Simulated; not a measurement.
# Simulated STM of Pd(100)-(2x1)-Ag surface alloy

Aim: Tersoff-Hamann images and vacuum spectra of Pd(100)-(2x1)-Ag surface alloy.

Calculated with an electronic-structure code; plane-wave DFT, PBE, built-in PAW, in the first sound run; inputs show where later runs differ.

## Step 1: Set-up

The cell holds 8 atoms: 7 Pd and 1 Ag. Its edges and angles: a = 5.501 Å, b = 2.751 Å, c = 23.231 Å, α = 90.0°, β = 90.0°, γ = 90.0°. Vacuum lies along c.

## Step 2: Relaxing the slab

The structure is relaxed first, because levels and dipoles at a surface follow the positions of the outer atoms.

input.yaml reads:

```yaml
crystal:
  lattice:
    - [5.5012907576, 0.0, 0.0]
    - [0.0, 2.7506453788, 0.0]
    - [0.0, 0.0, 23.231]
  atoms:
    - { symbol: Pd, position: [0.25, 0.5, 0.3658904051] }
    - { symbol: Pd, position: [0.75, 0.5, 0.3658904051] }
    - { symbol: Pd, position: [0.0, 0.0, 0.4496147389] }
    - { symbol: Pd, position: [0.5, 0.0, 0.4496147389] }
    - { symbol: Pd, position: [0.25, 0.5, 0.5333390728] }
    - { symbol: Pd, position: [0.75, 0.5, 0.5333390728] }
    - { symbol: Pd, position: [0.0, 0.0, 0.6170634067] }
    - { symbol: Ag, position: [0.5, 0.0, 0.6341095949] }
kpoints:
  mp_grid: { grid: [5, 10, 1] }
hamiltonian:
  xc: pbe
scf:
  occupations: { method: fermi_dirac, width: 0.1 }
  convergence: { dr2_threshold: 1.0e-08 }
efield:
  axis: 3
  dipole_correction: true
  ramp_position: 0.97
  ramp_width: 0.06
relax:
  f_tol: 0.015
  max_steps: 90
  constraints: [{ sites: [0, 1, 2, 3] }]
output:
  write_potential: true
  write_density: true
  volumetric_format: npy
```

On the command line:

```console
> dft run input.yaml --threads 4 --pin off --max-ram 6144MiB --backend cpu --events-out ev --progress --plain --runs-dir out
```

Numbers of over 12 decimals in the logs are rounded to 6 here.

The program printed:

```text
Engine: dft, aarch64-unknown-linux-gnu
Pseudopotentials: kind: paw
Pseudopotential: Pd, paw, valence charge 18, recommended cutoff 420 eV (normal), Pd.paw
Pseudopotential: Ag, paw, valence charge 19, recommended cutoff 420 eV (normal), Ag.paw
Functional definition: PBE
  parameter kappa = 0.804
  parameter beta = 0.066725
  exchange = pbe_x(kappa = kappa, mu = beta*pi^2/3)
  correlation = pbe_c(beta = beta)
Crystal: 8 atoms, lattice volume = 351.534 Å³
Basis set: ecut = 420 eV, 6863 PW (Γ), exchange–correlation on 80×40×320 points (8 copies of the dense FFT grid, shifted against one another)
Bands: 87, of which v1, the nominal top of the filled ones, is band 73 counted from 1 (72 counted from 0)
Symmetry: 4 space group operations
Space group: Pmm2 (ITA 25), of the structure as read, at distance tolerance 7.1e-5 Å
k-points: 18 of 50
Non-local potential: Pd, projectors of the file, l = 0: 2, l = 1: 2, l = 2: 2, l = 3: 1
Non-local potential: Ag, projectors of the file, l = 0: 3, l = 1: 2, l = 2: 2, l = 3: 1
PAW form: soft (Blöchl's): semilocal exchange-correlation on the pseudo side does not see the compensation charge
PAW one-centre angular grid: Pd, 590 points (default); XC on 64 Gauss nodes
PAW one-centre angular grid: Ag, 590 points (default); XC on 64 Gauss nodes
Initial density: superposition of atomic densities (neutral atoms: chi_scale 0, normalization atom), corrected by the library's trained network
Initial wavefunctions: pseudopotential atomic-orbital guess
Functional: x = pbe(κ = 0.804, μ = 0.219515), c = pbe(β = 0.066725)
SCF iter   1: F=—  HF=-56398.172985 eV  |F-HF|=—  |Δ(HF+E_count)|=         —  Δρ=7.85e-3  dr2=1.28e0  ethr=1.77e-3  p=0.026 e·Å  D=1.34e-2 V/Å  ΔV_dip=-0.31 eV  dr2_dipole=1.02e-1  V_vac-E_F(+/−)=4.55/4.86 eV  ⟨swp⟩=8.0  Hψ=6746  notcnv=0  defer=23
efield: sawtooth ramp at fractional position 0.9700 (set: `efield.ramp_position`, or a place that a band, a saddle search or an elastic batch's reference lends), width 0.0600; the density the first Hamiltonian is built on has a dipole p = 0.026 e·Å; the dipole correction subtracts the counter field D = 1.34e-2 V/Å, which shifts the + side's vacuum level by -0.31 eV against the − side's; the planar-averaged density in the ramp window peaks in size at 1.1e-5 e/Å³
preconditioner: auto → LDOS  [metal: Δε(μ)=0.008 eV  Ē_g=6.884 eV  σ=0.100 eV  W_gap=0.02  n_scr=66 (ndim 8)  ℏωp=17.8 eV  f_vac=0.599  D(μ)=14.22/eV (n_scr^D=130)  β→1.0]
SCF iter   2: F=—  HF=-56398.137876 eV  |F-HF|=—  |Δ(HF+E_count)|=   3.51e-2  Δρ=5.27e-3  dr2=1.34e-1  ethr=8.82e-4  p=0.027 e·Å  D=1.41e-2 V/Å  ΔV_dip=-0.33 eV  dr2_dipole=7.35e-4  V_vac-E_F(+/−)=4.77/5.10 eV  ⟨swp⟩=2.6  Hψ=1996  notcnv=0  defer=73
SCF iter   3: F=—  HF=-56398.129933 eV  |F-HF|=—  |Δ(HF+E_count)|=   7.94e-3  Δρ=2.05e-3  dr2=8.56e-2  ethr=9.24e-5  p=0.020 e·Å  D=1.03e-2 V/Å  ΔV_dip=-0.24 eV  dr2_dipole=2.05e-4  V_vac-E_F(+/−)=4.78/5.01 eV  ⟨swp⟩=2.0  Hψ=2385  notcnv=0  defer=73
SCF iter   4: F=—  HF=-56398.126485 eV  |F-HF|=—  |Δ(HF+E_count)|=   3.45e-3  Δρ=1.27e-3  dr2=1.58e-2  ethr=5.90e-5  p=0.022 e·Å  D=1.15e-2 V/Å  ΔV_dip=-0.27 eV  dr2_dipole=1.86e-3  V_vac-E_F(+/−)=4.80/5.07 eV  ⟨swp⟩=1.4  Hψ=1694  notcnv=0  defer=73
SCF iter   5: F=—  HF=-56398.126979 eV  |F-HF|=—  |Δ(HF+E_count)|=   4.95e-4  Δρ=5.56e-4  dr2=3.36e-3  ethr=1.09e-5  p=0.024 e·Å  D=1.22e-2 V/Å  ΔV_dip=-0.28 eV  dr2_dipole=4.67e-4  V_vac-E_F(+/−)=4.80/5.08 eV  ⟨swp⟩=2.0  Hψ=1977  notcnv=0  defer=73
SCF iter   6: F=—  HF=-56398.126921 eV  |F-HF|=—  |Δ(HF+E_count)|=   5.85e-5  Δρ=2.09e-4  dr2=2.88e-4  ethr=2.32e-6  p=0.024 e·Å  D=1.25e-2 V/Å  ΔV_dip=-0.29 eV  dr2_dipole=1.34e-5  V_vac-E_F(+/−)=4.80/5.09 eV  ⟨swp⟩=1.9  Hψ=2028  notcnv=0  defer=73
SCF iter   7: F=—  HF=-56398.126933 eV  |F-HF|=—  |Δ(HF+E_count)|=   1.21e-5  Δρ=1.12e-4  dr2=9.16e-5  ethr=1.99e-7  p=0.024 e·Å  D=1.25e-2 V/Å  ΔV_dip=-0.29 eV  dr2_dipole=1.71e-7  V_vac-E_F(+/−)=4.80/5.09 eV  ⟨swp⟩=1.7  Hψ=1855  notcnv=0  defer=73
SCF iter   8: F=—  HF=-56398.127007 eV  |F-HF|=—  |Δ(HF+E_count)|=   7.40e-5  Δρ=6.07e-5  dr2=2.74e-5  ethr=6.32e-8  p=0.024 e·Å  D=1.24e-2 V/Å  ΔV_dip=-0.29 eV  dr2_dipole=3.22e-7  V_vac-E_F(+/−)=4.80/5.09 eV  ⟨swp⟩=1.2  Hψ=1545  notcnv=0  defer=73
SCF iter   9: F=—  HF=-56398.127027 eV  |F-HF|=—  |Δ(HF+E_count)|=   2.02e-5  Δρ=1.98e-5  dr2=4.42e-6  ethr=1.89e-8  p=0.024 e·Å  D=1.24e-2 V/Å  ΔV_dip=-0.29 eV  dr2_dipole=1.96e-7  V_vac-E_F(+/−)=4.80/5.09 eV  ⟨swp⟩=1.6  Hψ=1616  notcnv=0  defer=73
SCF iter  10: F=—  HF=-56398.126785 eV  |F-HF|=—  |Δ(HF+E_count)|=   2.42e-4  Δρ=5.31e-6  dr2=2.74e-7  ethr=3.05e-9  p=0.024 e·Å  D=1.24e-2 V/Å  ΔV_dip=-0.29 eV  dr2_dipole=1.97e-8  V_vac-E_F(+/−)=4.80/5.09 eV  ⟨swp⟩=1.9  Hψ=1878  notcnv=0  defer=67
SCF iter  11: F=—  HF=-56398.126786 eV  |F-HF|=—  |Δ(HF+E_count)|=   7.65e-7  Δρ=1.64e-6  dr2=1.73e-8  ethr=1.89e-10  p=0.024 e·Å  D=1.24e-2 V/Å  ΔV_dip=-0.29 eV  dr2_dipole=2.51e-11  V_vac-E_F(+/−)=4.80/5.09 eV  ⟨swp⟩=2.0  Hψ=2221  notcnv=0  defer=67
SCF iter  12: F=-56398.126786 eV  HF=-56398.126786 eV  |F-HF|=1.20e-8  |Δ(HF+E_count)|=   4.23e-8  Δρ=7.95e-7  dr2=4.77e-9  ethr=6.90e-12  p=0.024 e·Å  D=1.24e-2 V/Å  ΔV_dip=-0.29 eV  dr2_dipole=1.80e-13  V_vac-E_F(+/−)=4.80/5.09 eV  ⟨swp⟩=9.1  Hψ=10041  notcnv=0
SCF 1 converged in 12 iterations: F = -56398.126786 eV  dr2 = 4.77e-9
  greatest PAW one-centre occupation: 1.000 electrons in one spin orbital (limit 2), on the Ag atom at site 7 (counted from 0), in its partial waves of l = 0
relax step   1: F+E_penalty+E_count = -56398.12678565 eV  Δ(F+E_penalty+E_count) = +0.000e0 eV  max|allowed force component| = 5.129e-1 eV/Å  Δτ_max = 0.0000 Å  (12 SCF iters, accepted)
Initial density: handed on by an earlier stage of this run
Initial wavefunctions: those handed on with the density
iter 1 solved again at ethr=9.88e-5 eV; its pass at ethr=3.10e-3 eV (dr2=1.43e-1 eV) is discarded
SCF iter   1: F=—  HF=-56398.215499 eV  |F-HF|=—  |Δ(HF+E_count)|=         —  Δρ=6.07e-3  dr2=1.40e-1  ethr=9.88e-5  p=0.024 e·Å  D=1.24e-2 V/Å  ΔV_dip=-0.29 eV  dr2_dipole=2.03e-4  V_vac-E_F(+/−)=4.83/5.11 eV  ⟨swp⟩=1.7  Hψ=6334  notcnv=0  defer=50
[...]
SCF iter   8: F=—  HF=-56398.212424 eV  |F-HF|=—  |Δ(HF+E_count)|=   2.46e-4  Δρ=4.93e-6  dr2=2.04e-7  ethr=1.96e-9  p=0.022 e·Å  D=1.13e-2 V/Å  ΔV_dip=-0.26 eV  dr2_dipole=2.27e-8  V_vac-E_F(+/−)=4.84/5.10 eV  ⟨swp⟩=1.8  Hψ=2010  notcnv=0  defer=72
SCF iter   9: F=—  HF=-56398.212424 eV  |F-HF|=—  |Δ(HF+E_count)|=   1.37e-7  Δρ=1.85e-6  dr2=2.62e-8  ethr=1.41e-10  p=0.022 e·Å  D=1.13e-2 V/Å  ΔV_dip=-0.26 eV  dr2_dipole=2.15e-9  V_vac-E_F(+/−)=4.84/5.10 eV  ⟨swp⟩=1.6  Hψ=1844  notcnv=0  defer=72
SCF iter  10: F=-56398.212424 eV  HF=-56398.212424 eV  |F-HF|=1.85e-8  |Δ(HF+E_count)|=   3.28e-8  Δρ=7.75e-7  dr2=4.58e-9  ethr=6.90e-12  p=0.022 e·Å  D=1.13e-2 V/Å  ΔV_dip=-0.26 eV  dr2_dipole=1.93e-11  V_vac-E_F(+/−)=4.84/5.10 eV  ⟨swp⟩=9.0  Hψ=9570  notcnv=0
SCF 3 converged in 10 iterations: F = -56398.212424 eV  dr2 = 4.58e-9
relax step   3: F+E_penalty+E_count = -56398.21242382 eV  Δ(F+E_penalty+E_count) = -2.277e-2 eV  max|allowed force component| = 2.718e-2 eV/Å  Δτ_max = 0.0587 Å  (10 SCF iters, accepted)
[...]
relax step   4: F+E_penalty+E_count = -56398.21253232 eV  Δ(F+E_penalty+E_count) = -1.085e-4 eV  max|allowed force component| = 2.612e-2 eV/Å  Δτ_max = 0.0139 Å  (9 SCF iters, accepted)
SCF iter   1: F=—  HF=-56398.212843 eV  |F-HF|=—  |Δ(HF+E_count)|=         —  Δρ=3.13e-4  dr2=1.13e-3  ethr=6.29e-6  p=0.022 e·Å  D=1.12e-2 V/Å  ΔV_dip=-0.26 eV  dr2_dipole=2.33e-4  V_vac-E_F(+/−)=4.84/5.10 eV  ⟨swp⟩=2.1  Hψ=2800  notcnv=0  defer=77
efield: sawtooth ramp at fractional position 0.9700 (set: `efield.ramp_position`, or a place that a band, a saddle search or an elastic batch's reference lends), width 0.0600; the density the first Hamiltonian is built on has a dipole p = 0.022 e·Å; the dipole correction subtracts the counter field D = 1.12e-2 V/Å, which shifts the + side's vacuum level by -0.26 eV against the − side's; the planar-averaged density in the ramp window peaks in size at 1.7e-6 e/Å³
preconditioner: auto → LDOS  [metal: Δε(μ)=0.011 eV  Ē_g=7.044 eV  σ=0.100 eV  W_gap=0.03  n_scr=66 (ndim 8)  ℏωp=17.8 eV  f_vac=0.600  D(μ)=14.33/eV (n_scr^D=130)  β→1.0]
SCF iter   2: F=—  HF=-56398.212794 eV  |F-HF|=—  |Δ(HF+E_count)|=   4.91e-5  Δρ=1.74e-4  dr2=2.53e-4  ethr=7.81e-7  p=0.021 e·Å  D=1.11e-2 V/Å  ΔV_dip=-0.26 eV  dr2_dipole=3.95e-5  V_vac-E_F(+/−)=4.84/5.10 eV  ⟨swp⟩=2.0  Hψ=2555  notcnv=0  defer=77
SCF iter   3: F=—  HF=-56398.212760 eV  |F-HF|=—  |Δ(HF+E_count)|=   3.37e-5  Δρ=6.20e-5  dr2=6.56e-5  ethr=1.75e-7  p=0.022 e·Å  D=1.13e-2 V/Å  ΔV_dip=-0.26 eV  dr2_dipole=1.13e-5  V_vac-E_F(+/−)=4.84/5.10 eV  ⟨swp⟩=2.0  Hψ=2317  notcnv=0  defer=77
SCF iter   4: F=—  HF=-56398.212840 eV  |F-HF|=—  |Δ(HF+E_count)|=   8.03e-5  Δρ=4.07e-5  dr2=1.26e-5  ethr=4.53e-8  p=0.022 e·Å  D=1.13e-2 V/Å  ΔV_dip=-0.26 eV  dr2_dipole=2.12e-6  V_vac-E_F(+/−)=4.84/5.10 eV  ⟨swp⟩=2.0  Hψ=2063  notcnv=0  defer=77
SCF iter   5: F=—  HF=-56398.212618 eV  |F-HF|=—  |Δ(HF+E_count)|=   2.22e-4  Δρ=1.11e-5  dr2=1.31e-6  ethr=8.72e-9  p=0.022 e·Å  D=1.13e-2 V/Å  ΔV_dip=-0.26 eV  dr2_dipole=1.40e-7  V_vac-E_F(+/−)=4.84/5.10 eV  ⟨swp⟩=2.0  Hψ=2015  notcnv=0  defer=77
SCF iter   6: F=—  HF=-56398.212619 eV  |F-HF|=—  |Δ(HF+E_count)|=   7.29e-7  Δρ=4.50e-6  dr2=1.93e-7  ethr=9.04e-10  p=0.022 e·Å  D=1.13e-2 V/Å  ΔV_dip=-0.26 eV  dr2_dipole=1.19e-9  V_vac-E_F(+/−)=4.84/5.10 eV  ⟨swp⟩=1.8  Hψ=1693  notcnv=0  defer=77
SCF iter   7: F=—  HF=-56398.212619 eV  |F-HF|=—  |Δ(HF+E_count)|=   2.03e-7  Δρ=2.12e-6  dr2=6.13e-8  ethr=1.33e-10  p=0.022 e·Å  D=1.13e-2 V/Å  ΔV_dip=-0.26 eV  dr2_dipole=1.91e-9  V_vac-E_F(+/−)=4.84/5.10 eV  ⟨swp⟩=1.9  Hψ=1925  notcnv=0  defer=77
SCF iter   8: F=-56398.212619 eV  HF=-56398.212619 eV  |F-HF|=1.16e-8  |Δ(HF+E_count)|=   6.55e-8  Δρ=6.93e-7  dr2=4.46e-9  ethr=6.90e-12  p=0.022 e·Å  D=1.13e-2 V/Å  ΔV_dip=-0.26 eV  dr2_dipole=2.01e-10  V_vac-E_F(+/−)=4.84/5.10 eV  ⟨swp⟩=7.7  Hψ=9600  notcnv=0
SCF 5 converged in 8 iterations: F = -56398.212619 eV  dr2 = 4.46e-9
relax step   5: F+E_penalty+E_count = -56398.21261915 eV  Δ(F+E_penalty+E_count) = -8.683e-5 eV  max|allowed force component| = 4.199e-4 eV/Å  Δτ_max = 0.0060 Å  (8 SCF iters, accepted)
NSCF: frozen V_eff on 18 k-points
the band table was solved once a step of the walk had ended and its energy, with any forces and stress, was formed, with the checks that follow a solve (8321 applications of the Hamiltonian). They found nothing against the state; the energy, forces and stress were not computed again (output.eigenvalues in the input reference)
WARN: The output density's exchange-correlation potential varies sharply where the density is thin. Do not read a vacuum level from v_tot or v_xc, or from such a field of the output density. On a cell that repeats whose density bears no net charge and no dipole along the vacuum's axis use v_es (v_loc + v_h of the components); under efield.dipole_correction with no amplitude use v_es + v_field, which holds any externa [...]
SCF converged after 8 iterations
Free energy (F): -56398.212619 eV
Harris-Foulkes:  -56398.212619 eV  (|F-HF|=1.16e-8)
Internal energy: -56397.762235 eV  (E = F + TS)
E sigma→0 (E₀):  -56397.987427 eV
Entropy (-TS):   -0.450384 eV (-56.298 meV/atom)
Fermi energy:    3.367856 eV
Dipole field:    D = 0.011244 V/Å  (p = 0.021843 e·Å, saw-weighted, corrected)
Work function:   Φ+ = 4.8375 eV   Φ− = 5.0987 eV
Levels:          The Fermi level and band energies are counted from a zero that moves with the ramp; work functions are not
--- Per-component energies (eV) ---
  E_band       = -3472.154616
  E_kinetic    = 4122.238884
  E_local      = -227417.805444  (includes V_loc(G=0)·N_el)
  E_nonlocal   = 1604.456386
  E_hartree    = 111325.475140
  E_xc         = -1360.781735
  E_vxc        = -1709.389077  (∫ρ·V_xc dr)
  E_paw        = -30156.980780  (= ΣΔE_a)
  E_vpaw       = -2722.784235  (= ΣTr[D̂ρ^β])
  E_aug_tail   = 0.001837  (compensation charges beyond the density's cutoff)
  E_efield     = 0.000123  (sawtooth field / dipole correction)
  E_vefield    = 0.188148  (∫n·V_field dr)
  E_ewald      = 85485.633354
  E_smearing   = -0.450384  (= −TS)
  E_closure    = -0.000000  (closes the sum)
  Σ components = -56398.212619   (vs F -56398.212619, Δ=0.00e0)
--- Forces (eV/Å), atoms counted from 1 ---
  atom   1  Pd    -0.01778558     0.00000000    -0.19870215
  atom   2  Pd     0.01778558     0.00000000    -0.19870215
  atom   3  Pd     0.00000000     0.00000000     0.12597698
  atom   4  Pd     0.00000000     0.00000000     0.27222631
  atom   5  Pd     0.00041987     0.00000000    -0.00039881
  atom   6  Pd    -0.00041987     0.00000000    -0.00039881
  atom   7  Pd     0.00000000     0.00000000    -0.00034821
  atom   8  Ag     0.00000000     0.00000000     0.00035050
  max |Σ_I F_I| component: 3.67e-6 eV/Å
--- Band table (eV; the first three rows and the last of 18) ---
  k-point 0: bands = [... 69 lower, 3.0523, 3.1147, 3.2711, 3.3390, 3.3884, 3.4587, 4.2421, 4.9579, ... 10 higher]
  k-point 1: bands = [... 69 lower, 2.9771, 3.0283, 3.1589, 3.2147, 3.2402, 3.4468, 4.7420, 5.5677, ... 10 higher]
  k-point 2: bands = [... 69 lower, 2.9386, 3.1535, 3.1838, 3.3634, 3.4493, 3.6027, 5.7029, 6.2586, ... 10 higher]
  k-point 17: bands = [... 69 lower, 3.3473, 3.3539, 3.4596, 6.2093, 6.3401, 6.8541, 6.8776, 7.0074, ... 10 higher]
--- Relaxed structure (5 steps of the walk, 5 accepted, 0 SCFs on fresh bases) ---
  F+E_penalty+E_count = -56398.21261915 eV   max|allowed force component| = 4.199e-4 eV/Å
  atoms:
    - { symbol: Pd, position: [0.250000, 0.500000, 0.3658904051] }
    - { symbol: Pd, position: [0.750000, 0.500000, 0.3658904051] }
    - { symbol: Pd, position: [0.0, 0.0, 0.4496147389] }
    - { symbol: Pd, position: [0.500000, 0.0, 0.4496147389] }
    - { symbol: Pd, position: [0.251343, 0.500000, 0.536257] }
    - { symbol: Pd, position: [0.748657, 0.500000, 0.536257] }
    - { symbol: Pd, position: [0.0, 0.0, 0.621243] }
    - { symbol: Ag, position: [0.500000, 0.0, 0.628148] }
```

Elapsed: 78 s, on 4 threads of Arm Neoverse V1, shared host; peak memory 1.1 GiB; 5 min of CPU time.

Relaxation path:

```tsv
step	energy less that of the first step (eV)	largest force component (eV/Å)
1	0.0000	0.5129
2	-0.0629	0.3651
3	-0.0856	0.0272
4	-0.0857	0.0261
5	-0.0858	0.0004
```

Forces are held to the 4 operations that the run works with; a distortion that breaks them can't arise in this run.

The atoms that moved most (Å):

```tsv
atom	dx	dy	dz	length
Ag8	0.000	0.000	-0.138	0.138
Pd7	0.000	0.000	0.097	0.097
Pd5	0.007	0.000	0.068	0.068
Pd6	-0.007	0.000	0.068	0.068
```

The relaxed structure:

```cif
data_structure
_symmetry_space_group_name_H-M 'P 1'
_symmetry_Int_Tables_number 1
_cell_length_a 5.5013
_cell_length_b 2.7506
_cell_length_c 23.2310
_cell_angle_alpha 90.000
_cell_angle_beta 90.000
_cell_angle_gamma 90.000
_cell_volume 351.53
loop_
_atom_site_label
_atom_site_type_symbol
_atom_site_fract_x
_atom_site_fract_y
_atom_site_fract_z
_atom_site_occupancy
Pd1 Pd 0.25000 0.50000 0.36589 1
Pd2 Pd 0.75000 0.50000 0.36589 1
Pd3 Pd 0.00000 0.00000 0.44961 1
Pd4 Pd 0.50000 0.00000 0.44961 1
Pd5 Pd 0.25134 0.50000 0.53626 1
Pd6 Pd 0.74866 0.50000 0.53626 1
Pd7 Pd 0.00000 0.00000 0.62124 1
Ag8 Ag 0.50000 0.00000 0.62815 1
```

This step gave:

| Quantity | Value |
| --- | --- |
| energy at zero smearing | -56397.9874 eV |
| work function, upper face | 4.837 eV |
| work function, lower face | 5.099 eV |
| dipole along the normal | 0.02184 e·Å |
| step between the vacuum levels | -0.2612 eV |

The relaxation took 5 steps and lowered the energy by 0.086 eV; the largest force on the free atoms ends at 4.2e-4 eV/Å.

The work function of the upper face is 4.84 eV.

(Continued in part 2 of 3.)

[Logs are printed without paths, hosts, clocks, repeated set-up lines and the standing remarks that a program may print on its own settings, such as how far it seeks lower states.]

[Hosts, paths, dates, database ids (printed as entryN), source tags and the programs' standing remarks are cut or masked in the printed files.]
